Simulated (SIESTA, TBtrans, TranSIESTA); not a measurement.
# Transport through 11 atomic layers of InP(001), P-terminated, between Al(100) leads (relaxed at zero bias, lead layers held), part 4 of 4

Aim: how much does the transmission of 11 atomic layers of InP(001), P-terminated, between Al(100) leads (relaxed at zero bias, lead layers held) hang on the level of theory, and what does each level cost? The current runs along the third cell vector; the first and last atoms are layers of the leads.

SIESTA 5.4.2, TranSIESTA 5.4.2 and TBtrans 5.4.2; PBE, numerical atomic orbitals (DZP), PseudoDojo norm-conserving files converted to PSML; other levels are named step by step (the session's first sound run).

So far, conductance (G₀): step 5 (T(E) at 0 V) 0.0132; step 7 (case periodic cell) 0.0119; step 9 (case basis SZP, periodic cell) 0.0154; step 11 (LDA PseudoDojo norm-conserving, case functional LDA, periodic …) 0.0170.

### 13. T(E) at 0 V (run 2)

This step: PBE, numerical atomic orbitals (DZP), PseudoDojo norm-conserving files converted to PSML; Hamiltonian of the periodic cell between leads' self-energies (TBtrans 5.4.2).

Contents of TBT.fdf:

```
TS.Voltage 0 eV
TBT.HS DEV.TSHS
%block TBT.k
  24 0 0 0.0
  0 24 0 0.0
  0 0 1 0.0
%endblock TBT.k
%block TBT.Contour.line
  from -0.62 eV to 0.62 eV
  delta 0.04 eV
  method mid-rule
%endblock TBT.Contour.line
TBT.T.Bulk true
TBT.DOS.Gf true
TBT.T.Eig 0
TBT.Elecs.Eta 0.0001 eV
%include DEV.fdf
```

The run is started by

```console
$ OMP_NUM_THREADS=1 mpirun -n 4 tbtrans TBT.fdf > dense.tbt0.out
```

The program printed:

```text
[set-up: chosen lines alone; mixer, timer, moment and ruler lines and repeats of a warning are left out throughout]
                           *  WELCOME TO TBtrans  *
reinit: Reading from file TBT.fdf
reinit: System Label: DEV
tbt: Number of transport k-points = 290
tbt: Electronic temperature (reference)             =  300.0000 K
tbt: No applied bias
tbt:           >> Electrodes <<
tbt: >> Left
tbt:   Chemical shift                               =    0.000000 eV
tbt:   Electronic temperature                       =  300.000000 K
[...]
tbt:   Electronic temperature                       =  300.000000 K
tbt:   Electrode self-energy imaginary Eta          =  0.1000E-03 eV
ts:              >> TBtrans contour <<
 Left principal cell is perfect!
 Right principal cell is perfect!
Region (21): [A]-device
  [ 9 -- 29 ]
  [ 1 -- 8 ]
  [ 9 -- 14 ]
  [ 30 -- 37 ]
  [ 23 -- 29 ]
Region (4): [TRI] device region
tbt: [memory] sum of electrode and sparse: 24.926 MB
tbt: Estimated file size of DEV.TBT.nc: 17.471 MB
[...]
Currents (ensure entire Fermi function window):
Left -> Right, V [V] / I [A]:  0.00000     V /  0.00000     A
Left -> Right, V [V] / P [W]:  0.00000     V /  0.00000     W
```

Wall time 4.8 min (4 MPI ranks of Arm Neoverse V2, shared host); peak memory 0.32 GiB.

One spin. Transmission against energy, zero at the Fermi level:

energy (eV), transmission and a bar:
```
   -0.600     0.0040 
   -0.560     0.0040 
   -0.480     0.0053 #
   -0.440     0.0047 
   -0.360     0.0063 #
   -0.320     0.0106 ####
   -0.240     0.0104 ####
   -0.200     0.0114 ####
   -0.160     0.0116 ####
   -0.080     0.0126 #####
   -0.040     0.0160 #######
    0.000     0.0144 ######
    0.040     0.0169 ########
    0.080     0.0188 #########
    0.160     0.0186 #########
    0.200     0.0190 #########
    0.240     0.0211 ##########
    0.320     0.0344 ##################
    0.360     0.0311 ################
    0.440     0.0368 ###################
    0.480     0.0368 ###################
    0.560     0.0517 ############################
    0.600     0.0552 ##############################
```

The conductance is 0.0155 G0, 18 % over that of the case PBE, DZP. Per area that is a resistance of 0.136 Ω µm².

### 14. Levels compared

This step: transmission of one junction over levels of basis, functional and code, with cost (SIESTA post-processed).

The levels are set side by side. They share one geometry, unless a row names other leads, so they differ by the settings that each row names.

Times from shared hosts. Ladder, by row:

```csv
level,program,"T at E_F, sum over listed spins",conductance (G0),r.m.s. of T(E) from the first row,"core-minutes, all zero-bias steps"
"PBE, DZP",TBtrans,0.01152,0.01317,0,51.66
periodic cell,TBtrans,0.01083,0.01188,0.007004,22.98
"basis SZP, periodic cell",TBtrans,0.02882,0.01538,0.007726,11.15
"functional LDA, periodic cell",TBtrans,0.01578,0.01703,0.008775,20.45
"periodic cell, transverse k mesh 24×24",TBtrans,0.01438,0.01549,0.006042,35.24
```

1e-10 stands for smaller values and for energies where a level's lead has no channel. The transmission by energy, zero at the Fermi level:

```csv
energy (eV),"PBE, DZP",periodic cell,"basis SZP, periodic cell","functional LDA, periodic cell","periodic cell, transverse k mesh …"
-0.600,0.00359,0.00310,0.00248,0.00477,0.00403
-0.520,0.00423,0.00561,0.00356,0.00700,0.00487
-0.480,0.00511,0.00491,0.00485,0.00513,0.00528
-0.440,0.00484,0.00468,0.00429,0.00619,0.00475
-0.360,0.00526,0.00557,0.00373,0.00976,0.00630
-0.280,0.00714,0.0126,0.00686,0.0135,0.00984
-0.240,0.0107,0.0201,0.0115,0.0307,0.0104
-0.200,0.0203,0.0214,0.0244,0.0176,0.0114
-0.120,0.00870,0.00905,0.00733,0.0138,0.0132
-0.080,0.0189,0.0114,0.0125,0.0157,0.0126
-0.040,0.0138,0.0102,0.00816,0.0143,0.0160
0.000,0.0115,0.0108,0.0288,0.0158,0.0144
0.040,0.0117,0.0127,0.00917,0.0192,0.0169
0.120,0.0174,0.0209,0.0152,0.0275,0.0159
0.200,0.0212,0.0177,0.0183,0.0252,0.0190
0.240,0.0213,0.0204,0.0189,0.0256,0.0211
0.280,0.0186,0.0190,0.0166,0.0220,0.0232
0.360,0.0440,0.0276,0.0278,0.0360,0.0311
0.440,0.0382,0.0315,0.0286,0.0472,0.0368
0.480,0.0572,0.0371,0.0314,0.0489,0.0368
0.520,0.0435,0.0453,0.0330,0.0515,0.0425
0.600,0.0521,0.0532,0.0438,0.0638,0.0552
```

### 15. Outcome

| Property | Result |
| --- | --- |
| conductance, PBE, DZP | 0.0132 G₀ |
| conductance, periodic cell | 0.0119 G₀ |
| conductance, basis SZP, periodic cell | 0.0154 G₀ |
| conductance, functional LDA, periodic cell | 0.0170 G₀ |
| conductance, periodic cell, transverse k mesh 24×24 | 0.0155 G₀ |
| largest force component left on a free atom in the relaxation shown, at its settings | 0.0724 eV/Å |

What this shows: The conductance is 0.0132 G0 by PBE, DZP and spans 0.0119 (periodic cell) to 0.0170 G0 (functional LDA, periodic cell) over the 5 levels of the ladder counted here; side tests aren't counted. So the choice matters moderately. In the case PBE, DZP the junction passes 0.41 % of what the lead's channels allow. Among rungs that give a conductance the cost spans 11 to 52 core-minutes on shared hosts, where costs within about 30 % count as alike and the number of cycles enters too; among the ladder's rungs the cheapest within 10 % of the conductance by PBE, DZP is periodic cell, a match at the Fermi level that need not hold over the whole curve. In the case basis SZP, periodic cell T(E) doesn't run one way near the Fermi level; it lies from 0.0082 to 0.029 within 0.08 eV. T(E) is not on one transverse mesh throughout (12×12 and 24×24), so differences between cases hold the meshes' errors too. TranSIESTA warns that the electrodes have fewer than the 20 k-points along the current that it recommends. The first level has open boundaries; rungs on a periodic cell are best compared with each other, since against an open run the change of boundary enters too. The barrier is strained to the lead's lattice, with one termination and registry; semilocal functionals give it too small a gap. Of the session's 17 records, 4 are not shown: repeated electrode runs and relaxations, cycles of the same form as earlier ones, some side tests of settings, or summaries that rest on unsound runs.

[Logs are printed without paths, hosts, clocks, repeated set-up lines and the standing remarks that a program may print on its own settings, such as how far it seeks lower states.]

[Hosts, paths, dates, database ids (printed as entryN), source tags and the programs' standing remarks are cut or masked in the printed files.]

[The hand estimate by Mott's formula is printed only where it lies within 25 % of the full integral.]
